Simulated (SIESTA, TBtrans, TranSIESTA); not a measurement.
# Green-function transport: 3 Ge atoms in a Mo chain (relaxed at zero bias, lead layers held), part 2 of 3

How does 3 Ge atoms in a Mo chain (relaxed at zero bias, lead layers held) carry current as the voltage rises? The current runs along the third cell vector; the first and last atoms are layers of the leads.

SIESTA 5.4.2, TranSIESTA 5.4.2 and TBtrans 5.4.2; PBE, numerical atomic orbitals (SZP), PseudoDojo norm-conserving files converted to PSML; Green functions with half-infinite leads (the session's first sound run).

So far, transmission at the Fermi level: step 5 (transmission at zero bias) 2.00. Also open channels of the lead: step 5 6.00.

### 7. Transmission and current under bias, case first run, bias 0.25 V

This step: PBE, numerical atomic orbitals (SZP), PseudoDojo norm-conserving files converted to PSML; open system by non-equilibrium Green functions (TBtrans 5.4.2).

The transmission is formed anew from the Hamiltonian under bias, and the current is its integral weighted by the difference of the leads' Fermi functions.

TBT.fdf reads:

```
TS.Voltage 0.25 eV
%block TBT.k
  1 0 0 0.0
  0 1 0 0.0
  0 0 1 0.0
%endblock TBT.k
%block TBT.Contour.line
  from -2.0125 eV to 2.0125 eV
  delta 0.025 eV
  method mid-rule
%endblock TBT.Contour.line
TBT.T.Bulk true
TBT.DOS.Gf true
TBT.T.Eig 3
TBT.Elecs.Eta 0.0001 eV
TBT.DOS.A true
TBT.Current.Orb true
%include DEV.fdf
```

Launch:

```console
$ OMP_NUM_THREADS=1 mpirun -n 4 tbtrans TBT.fdf > main.tbt0.25.out
```

The job ended after 1.4 s (4 MPI ranks of Arm Neoverse V1, shared host; peak memory 0.21 GiB).

Numbers from this step:

| Quantity | Value |
| --- | --- |
| transmission at the Fermi level | 1.993 |
| current | 3.73e-5 A, both spins |

One spin; bias 0.25 V. Transmission against energy, zero at the mean Fermi level:

| energy (eV) | transmission |
| --- | --- |
| -2.000 | 0.0173 |
| -1.900 | 0.0352 |
| -1.800 | 0.0564 |
| -1.700 | 0.0854 |
| -1.600 | 0.118 |
| -1.500 | 0.163 |
| -1.400 | 0.298 |
| -1.300 | 0.792 |
| -1.200 | 2.06 |
| -1.100 | 1.30 |
| -1.000 | 0.758 |
| -0.900 | 0.569 |
| -0.800 | 0.505 |
| -0.700 | 0.502 |
| -0.600 | 0.543 |
| -0.500 | 0.629 |
| -0.400 | 0.771 |
| -0.300 | 0.986 |
| -0.200 | 1.29 |
| -0.100 | 1.66 |
| 0.000 | 1.99 |
| 0.100 | 2.13 |
| 0.200 | 2.03 |
| 0.300 | 1.83 |
| 0.400 | 1.65 |
| 0.500 | 1.58 |
| 0.600 | 1.63 |
| 0.700 | 1.70 |
| 0.800 | 1.60 |
| 0.900 | 1.38 |
| 1.000 | 1.17 |
| 1.100 | 1.04 |
| 1.200 | 0.987 |
| 1.300 | 1.01 |
| 1.400 | 1.11 |
| 1.500 | 1.24 |
| 1.600 | 1.36 |
| 1.700 | 1.58 |
| 1.800 | 2.67 |
| 1.900 | 1.08 |
| 2.000 | 0.860 |

The current is 37.3 μA for both spins, so I/V is 1.92 G0. TBtrans prints one spin, half of that. By hand: Landauer's sum over the window from -0.125 to 0.125 eV: T at five even points is 1.57, 1.80, 1.99, 2.11, 2.12, Simpson's rule gives a mean of 1.94, and I ≈ 77.48 µS × 1.94 × 0.25 V = 37.6 μA, with sharp Fermi edges.

### 8. Self-consistent junction under bias, case first run, bias 0.5 V

This step: PBE, numerical atomic orbitals (SZP), PseudoDojo norm-conserving files converted to PSML; open system by non-equilibrium Green functions (TranSIESTA 5.4.2).

The bias moves on to 0.5 V from the last converged density.

DEV.fdf reads:

```
SystemLabel DEV
NumberOfAtoms 15
NumberOfSpecies 2
%block ChemicalSpeciesLabel
  1 42 Mo
  2 32 Ge
%endblock ChemicalSpeciesLabel
LatticeConstant 1.0 Ang
%block LatticeVectors
  9.000000 0.000000 0.000000
  0.000000 9.000000 0.000000
  0.000000 0.000000 34.023000
%endblock LatticeVectors
AtomicCoordinatesFormat Ang
%block AtomicCoordinatesAndAtomicSpecies
  4.500000 4.500000 1.125000 1
  4.500000 4.500000 3.375000 1
  4.500000 4.500000 5.625000 1
  4.500000 4.500000 7.875000 1
  4.500000 4.500000 10.345305 1
  4.500000 4.500000 12.333654 1
  4.500000 4.500000 14.793521 2
  4.500000 4.500000 17.011525 2
  4.500000 4.500000 19.229517 2
  4.500000 4.500000 21.689342 1
  4.500000 4.500000 23.677713 1
  4.500000 4.500000 26.148000 1
  4.500000 4.500000 28.398000 1
  4.500000 4.500000 30.648000 1
  4.500000 4.500000 32.898000 1
%endblock AtomicCoordinatesAndAtomicSpecies
XC.Functional GGA
XC.Authors PBE
PAO.BasisSize SZP
PAO.EnergyShift 0.01 Ry
PAO.SplitNorm 0.15
Mesh.Cutoff 300 Ry
ElectronicTemperature 300 K
Spin non-polarized
MaxSCFIterations 120
SCF.MustConverge true
SCF.DM.Tolerance 0.002
SCF.H.Tolerance 0.03 eV
TS.SCF.DM.Tolerance 0.0001
TS.SCF.H.Tolerance 3.675e-04 Ry
SCF.Mixer.Method Pulay
SCF.Mixer.Weight 0.1
SCF.Mixer.History 4
WriteMullikenPop 1
%block kgrid.MonkhorstPack
  1 0 0 0.0
  0 1 0 0.0
  0 0 5 0.0
%endblock kgrid.MonkhorstPack
%block TS.Elecs
  Left
  Right
%endblock TS.Elecs
%block TS.Elec.Left
  HS ELEC.TSHS
  DM-init bulk
  chemical-potential Left
  semi-inf-direction -A3
  electrode-position 1
  bulk true
  Eta 0.0001 eV
  Out-of-core true
  tbt.Out-of-core false
%endblock TS.Elec.Left
%block TS.Elec.Right
  HS ELEC.TSHS
  DM-init bulk
  chemical-potential Right
  semi-inf-direction +A3
  electrode-position end -1
  bulk true
  Eta 0.0001 eV
  Out-of-core true
  tbt.Out-of-core false
%endblock TS.Elec.Right
%block TS.ChemPots
  Left
  Right
%endblock TS.ChemPots
%block TS.ChemPot.Left
  mu V/2
  contour.eq
    begin
      C-Left
      T-Left
    end
%endblock TS.ChemPot.Left
%block TS.Contour.C-Left
  part circle
  from -80.0 eV + V/2 to -10 kT + V/2
  points 40
  method g-legendre
%endblock TS.Contour.C-Left
%block TS.Contour.T-Left
  part tail
  from prev to inf
  points 10
  method g-fermi
%endblock TS.Contour.T-Left
%block TS.ChemPot.Right
  mu -V/2
  contour.eq
    begin
      C-Right
      T-Right
    end
%endblock TS.ChemPot.Right
%block TS.Contour.C-Right
  part circle
  from -80.0 eV - V/2 to -10 kT - V/2
  points 40
  method g-legendre
%endblock TS.Contour.C-Right
%block TS.Contour.T-Right
  part tail
  from prev to inf
  points 10
  method g-fermi
%endblock TS.Contour.T-Right
TS.Elecs.Neglect.Principal true
TS.Contours.Eq.Pole 2.5 eV
%block TS.Contours.nEq
  neq
%endblock TS.Contours.nEq
%block TS.Contour.nEq.neq
  part line
  from -|V|/2 - 5 kT to |V|/2 + 5 kT
  delta 0.02 eV
  method mid-rule
%endblock TS.Contour.nEq.neq
SaveElectrostaticPotential true
DM.UseSaveDM true
SolutionMethod transiesta
TS.Voltage 0.5 eV
TS.SCF.dQ.Converge false
TS.Contours.nEq.Eta 0.005 eV
```

Launch:

```console
$ OMP_NUM_THREADS=1 mpirun -n 4 siesta DEV.fdf > main.scf0.5.out
```

Wall time 37 s (4 MPI ranks); peak memory 1.2 GiB.

The potential energy less that at 0 V, bias 0.5 V oscillates, so the rows of the table below give means over windows of 2 Å about each position, cut where the curve ends. Its maxima inside the range that stand out by 2 % of the span (Å: eV): 9.0: 0.294, 12.3: 0.226, 18.6: 0.0622, 22.8: -0.0954, 28.9: -0.231. Its minima: 5.1: 0.232, 10.9: 0.148, 15.7: -0.00686, 21.6: -0.202, 24.9: -0.323.

Electrostatic, mean over the points within 1.5 Å of the atoms' projections. Table of potential energy less that at 0 V, bias 0.5 V by z; means over each step:

| z (Å) | potential energy less that at 0 V, bias 0.5 V (eV) |
| --- | --- |
| 0 | 0.247 |
| 2 | 0.241 |
| 4 | 0.233 |
| 6 | 0.236 |
| 8 | 0.256 |
| 10 | 0.216 |
| 12 | 0.174 |
| 14 | 0.0195 |
| 16 | 0.00505 |
| 18 | 0.0360 |
| 20 | -0.0163 |
| 22 | -0.144 |
| 24 | -0.214 |
| 26 | -0.268 |
| 28 | -0.235 |
| 30 | -0.233 |
| 32 | -0.241 |

The open region is not held to a fixed charge; it ends 0.28 electron under neutrality, which is much: levels can be shifted.

### 9. Transmission and current under bias, case first run, bias 0.5 V

This step: PBE, numerical atomic orbitals (SZP), PseudoDojo norm-conserving files converted to PSML; open system by non-equilibrium Green functions (TBtrans 5.4.2).

TBT.fdf: that of step 7 with these lines changed.

```diff
@@ -1,2 +1,2 @@
-TS.Voltage 0.25 eV
+TS.Voltage 0.5 eV
 %block TBT.k
```

Launch:

```console
$ OMP_NUM_THREADS=1 mpirun -n 4 tbtrans TBT.fdf > main.tbt0.5.out
```

Elapsed: 1.4 s, on 4 MPI ranks; peak memory 0.21 GiB.

One spin; bias 0.5 V. The transmission by energy, zero at the mean Fermi level:

energy (eV), transmission and a bar:
```
   -2.000       0.00 
   -1.800       0.05 #
   -1.600       0.09 #
   -1.400       0.25 ###
   -1.200       1.97 ############################
   -1.175       2.07 #############################
   -1.000       0.81 ###########
   -0.800       0.52 #######
   -0.600       0.54 ########
   -0.400       0.76 ###########
   -0.200       1.25 ##################
    0.000       1.96 ############################
    0.125       2.13 ##############################
    0.200       2.06 #############################
    0.400       1.68 ########################
    0.600       1.64 #######################
    0.800       1.58 ######################
    1.000       1.14 ################
    1.200       0.96 #############
    1.400       1.06 ###############
    1.600       1.31 ##################
    1.800       2.10 #############################
    2.000       0.86 ############
```

The current is 69.3 μA for both spins, so I/V is 1.79 G0. TBtrans prints one spin, half of that. By hand: Landauer's sum over the window from -0.25 to 0.25 eV: T at five even points is 1.10, 1.52, 1.96, 2.13, 1.97, Simpson's rule gives a mean of 1.80, and I ≈ 77.48 µS × 1.80 × 0.5 V = 69.7 μA, with sharp Fermi edges.

### 10. Self-consistent junction under bias, case first run, bias 0.75 V

This step: PBE, numerical atomic orbitals (SZP), PseudoDojo norm-conserving files converted to PSML; open system by non-equilibrium Green functions (TranSIESTA 5.4.2).

The bias moves on to 0.75 V from the last converged density.

DEV.fdf: that of step 8 with these lines changed.

```diff
@@ -138,3 +138,3 @@
 SolutionMethod transiesta
-TS.Voltage 0.5 eV
+TS.Voltage 0.75 eV
 TS.SCF.dQ.Converge false
```

Launch:

```console
$ OMP_NUM_THREADS=1 mpirun -n 4 siesta DEV.fdf > main.scf0.75.out
```

The job ended after 25 s (4 MPI ranks; peak memory 1.2 GiB).

Electrostatic, mean over the points within 1.5 Å of the atoms' projections. Potential energy less that at 0 V, bias 0.75 V against z:

z (Å), potential energy less that at 0 V, bias 0.75 V (eV) and a bar from the least value:
```
        0      0.375 ############################
        1      0.368 ############################
        2      0.362 ############################
        3      0.356 ############################
        4      0.352 ###########################
        5      0.349 ###########################
        6      0.353 ###########################
        7      0.368 ############################
        8      0.360 ############################
        9      0.431 ##############################
       10      0.316 ##########################
       11      0.250 ########################
       12      0.317 ##########################
       13      0.121 ####################
       14      0.009 ################
       15      0.022 #################
       16      0.011 ################
       17      0.027 #################
       18      0.065 ##################
       19      0.099 ###################
       20     -0.008 ################
       21     -0.165 ###########
       22     -0.259 ########
       23     -0.141 ###########
       24     -0.319 ######
       25     -0.495 
       26     -0.390 ###
       27     -0.374 ####
       28     -0.352 #####
       29     -0.348 #####
       30     -0.351 #####
       31     -0.356 ####
       32     -0.363 ####
       33     -0.370 ####
```

The open region is not held to a fixed charge; it ends 0.28 electron under neutrality, which is much: levels can be shifted. The potential overshoots the leads' levels inside the junction.

### 11. Transmission and current under bias, case first run, bias 0.75 V

This step: PBE, numerical atomic orbitals (SZP), PseudoDojo norm-conserving files converted to PSML; open system by non-equilibrium Green functions (TBtrans 5.4.2).

TBT.fdf: that of step 9 with these lines changed.

```diff
@@ -1,2 +1,2 @@
-TS.Voltage 0.5 eV
+TS.Voltage 0.75 eV
 %block TBT.k
```

Launch:

```console
$ OMP_NUM_THREADS=1 mpirun -n 4 tbtrans TBT.fdf > main.tbt0.75.out
```

Wall time 1.4 s (4 MPI ranks); peak memory 0.21 GiB.

One spin; bias 0.75 V. Transmission against energy, zero at the mean Fermi level:

energy (eV), transmission and a bar:
```
   -2.000       0.04 #
   -1.900       0.01 
   -1.800       0.03 
   -1.700       0.05 #
   -1.600       0.07 #
   -1.500       0.11 #
   -1.400       0.20 ###
   -1.300       0.53 #######
   -1.200       1.72 ########################
   -1.150       2.05 #############################
   -1.100       1.63 #######################
   -1.000       0.90 #############
   -0.900       0.63 #########
   -0.800       0.54 #######
   -0.700       0.52 #######
   -0.600       0.54 ########
   -0.500       0.61 #########
   -0.400       0.74 ##########
   -0.300       0.92 #############
   -0.200       1.19 #################
   -0.100       1.54 ######################
    0.000       1.90 ###########################
    0.100       2.11 ##############################
    0.150       2.13 ##############################
    0.200       2.10 #############################
    0.300       1.92 ###########################
    0.400       1.74 ########################
    0.500       1.64 #######################
    0.600       1.66 #######################
    0.700       1.68 ########################
    0.800       1.54 ######################
    0.900       1.30 ##################
    1.000       1.09 ###############
    1.100       0.96 #############
    1.200       0.90 #############
    1.300       0.91 #############
    1.400       0.98 ##############
    1.500       1.10 ###############
    1.600       1.21 #################
    1.700       1.30 ##################
    1.750       1.34 ###################
    1.800       0.98 ##############
    1.900       0.93 #############
    2.000       0.88 ############
```

The current is 95.2 μA for both spins, so I/V is 1.64 G0. TBtrans prints one spin, half of that. It rests on the potential of the step before, which overshoots the leads' levels, so it shares that doubt. By hand: Landauer's sum over the window from -0.375 to 0.375 eV: T at five even points is 0.776, 1.23, 1.90, 2.11, 1.78, Simpson's rule gives a mean of 1.64, and I ≈ 77.48 µS × 1.64 × 0.75 V = 95.5 μA, with sharp Fermi edges.

### 12. Transmission and current under bias, case first run, bias 1 V

The self-consistent run for this step, of the same form as before, is left out; it ended after 29 cycles with 0.27 electron out of balance. Its potential overshoots the leads' levels.

TBT.fdf: that of step 11 with these lines changed.

```diff
@@ -1,2 +1,2 @@
-TS.Voltage 0.75 eV
+TS.Voltage 1.0 eV
 %block TBT.k
```

Launch:

```console
$ OMP_NUM_THREADS=1 mpirun -n 4 tbtrans TBT.fdf > main.tbt1.out
```

Wall time 1.4 s (4 MPI ranks); peak memory 0.22 GiB.

One spin; bias 1 V. Transmission against energy, zero at the mean Fermi level:

| energy (eV) | transmission |
| --- | --- |
| -2.000 | 0.812 |
| -1.800 | 0.00587 |
| -1.600 | 0.0485 |
| -1.400 | 0.154 |
| -1.200 | 1.35 |
| -1.125 | 2.03 |
| -1.000 | 1.03 |
| -0.800 | 0.559 |
| -0.600 | 0.540 |
| -0.400 | 0.706 |
| -0.200 | 1.12 |
| 0.000 | 1.80 |
| 0.175 | 2.14 |
| 0.200 | 2.13 |
| 0.400 | 1.81 |
| 0.600 | 1.67 |
| 0.800 | 1.49 |
| 1.000 | 1.03 |
| 1.200 | 0.835 |
| 1.400 | 0.884 |
| 1.600 | 1.06 |
| 1.625 | 1.06 |
| 1.800 | 0.999 |
| 2.000 | 0.915 |

The current is 117 μA for both spins, so I/V is 1.51 G0. TBtrans prints one spin, half of that. It rests on the potential of the step before, which overshoots the leads' levels, so it shares that doubt.

### 13. Transmission and current under bias, case first run, bias 1.25 V

The self-consistent run for this step, of the same form as before, is left out; it ended after 26 cycles with 0.27 electron out of balance. Its potential overshoots the leads' levels.

TBT.fdf: that of step 12 with these lines changed.

```diff
@@ -1,2 +1,2 @@
-TS.Voltage 1.0 eV
+TS.Voltage 1.25 eV
 %block TBT.k
```

Launch:

```console
$ OMP_NUM_THREADS=1 mpirun -n 4 tbtrans TBT.fdf > main.tbt1.25.out
```

Elapsed: 1.4 s, on 4 MPI ranks; peak memory 0.22 GiB.

One spin; bias 1.25 V. Transmission against energy, zero at the mean Fermi level:

| energy (eV) | transmission |
| --- | --- |
| -2.000 | 0.676 |
| -1.925 | 0.848 |
| -1.900 | 0.733 |
| -1.800 | 0.0607 |
| -1.700 | 0.00817 |
| -1.600 | 0.0274 |
| -1.500 | 0.0578 |
| -1.400 | 0.117 |
| -1.300 | 0.292 |
| -1.200 | 0.991 |
| -1.100 | 2.01 |
| -1.000 | 1.18 |
| -0.900 | 0.751 |
| -0.800 | 0.583 |
| -0.700 | 0.530 |
| -0.600 | 0.533 |
| -0.500 | 0.579 |
| -0.400 | 0.669 |
| -0.300 | 0.814 |
| -0.200 | 1.03 |
| -0.100 | 1.32 |
| 0.000 | 1.68 |
| 0.100 | 2.00 |
| 0.200 | 2.15 |
| 0.300 | 2.07 |
| 0.400 | 1.89 |
| 0.500 | 1.74 |
| 0.600 | 1.69 |
| 0.700 | 1.63 |
| 0.800 | 1.43 |
| 0.900 | 1.17 |
| 1.000 | 0.962 |
| 1.100 | 0.828 |
| 1.200 | 0.758 |
| 1.300 | 0.740 |
| 1.400 | 0.766 |
| 1.500 | 0.811 |
| 1.600 | 0.835 |
| 1.700 | 0.932 |
| 1.800 | 0.988 |
| 1.900 | 0.996 |
| 2.000 | 0.953 |

The current is 136 μA for both spins, so I/V is 1.41 G0. TBtrans prints one spin, half of that. It rests on the potential of the step before, which overshoots the leads' levels, so it shares that doubt.

### 14. Transmission and current under bias, case first run, bias 1.5 V

The self-consistent run for this step, of the same form as before, is left out; it ended after 41 cycles with 0.26 electron out of balance. Its potential overshoots the leads' levels.

TBT.fdf: that of step 13 with these lines changed.

```diff
@@ -1,2 +1,2 @@
-TS.Voltage 1.25 eV
+TS.Voltage 1.5 eV
 %block TBT.k
```

Launch:

```console
$ OMP_NUM_THREADS=1 mpirun -n 4 tbtrans TBT.fdf > main.tbt1.5.out
```

Wall time 1.4 s (4 MPI ranks); peak memory 0.23 GiB.

One spin; bias 1.5 V. Table of transmission by energy, zero at the mean Fermi level:

energy (eV), transmission and a bar:
```
   -2.000       0.45 ######
   -1.900       0.62 #########
   -1.850       0.74 ##########
   -1.800       0.60 ########
   -1.700       0.06 #
   -1.600       0.01 
   -1.500       0.04 
   -1.400       0.09 #
   -1.300       0.24 ###
   -1.200       0.82 ###########
   -1.100       2.00 ############################
   -1.000       1.26 #################
   -0.900       0.76 ##########
   -0.800       0.59 ########
   -0.700       0.53 #######
   -0.600       0.52 #######
   -0.500       0.56 ########
   -0.400       0.63 #########
   -0.300       0.76 ##########
   -0.200       0.95 #############
   -0.100       1.22 #################
    0.000       1.56 ######################
    0.100       1.92 ###########################
    0.200       2.14 ##############################
    0.250       2.16 ##############################
    0.300       2.13 #############################
    0.400       1.95 ###########################
    0.500       1.78 #########################
    0.600       1.69 #######################
    0.700       1.59 ######################
    0.800       1.36 ###################
    0.900       1.09 ###############
    1.000       0.89 ############
    1.100       0.75 ##########
    1.200       0.67 #########
    1.300       0.64 #########
    1.400       0.62 ########
    1.500       0.65 #########
    1.600       0.75 ##########
    1.700       0.85 ############
    1.800       0.94 #############
    1.900       0.99 ##############
    2.000       0.98 ##############
```

The current is 154 μA for both spins, so I/V is 1.33 G0. TBtrans prints one spin, half of that. It rests on the potential of the step before, which overshoots the leads' levels, so it shares that doubt. By hand: Landauer's sum over the window from -0.75 to 0.75 eV: T at five even points is 0.551, 0.661, 1.56, 2.00, 1.49, Simpson's rule gives a mean of 1.32, and I ≈ 77.48 µS × 1.32 × 1.5 V = 153 μA, with sharp Fermi edges.

### 15. Current against voltage, case first run

This step: PBE, numerical atomic orbitals (SZP), PseudoDojo norm-conserving files converted to PSML; open system by non-equilibrium Green functions (SIESTA post-processed).

The currents of all voltages are gathered, beside the estimate that a fixed zero-bias T(E) would give.

Current through one cell, both spins against bias:

| bias (V) | self-consistent (μA) | from the zero-bias transmission (μA) |
| --- | --- | --- |
| 0.000 | 0 | 0 |
| 0.250 | 37.3 | 37.4 |
| 0.500 | 69.3 | 70.1 |
| 0.750 | 95.2 | 97.0 |
| 1.000 | 117 | 120 |
| 1.250 | 136 | 141 |
| 1.500 | 154 | 162 |

[end of part 2 of 3]

[Logs are printed without paths, hosts, clocks, repeated set-up lines and the standing remarks that a program may print on its own settings, such as how far it seeks lower states.]

[Hosts, paths, dates, database ids (printed as entryN), source tags and the programs' standing remarks are cut or masked in the printed files.]
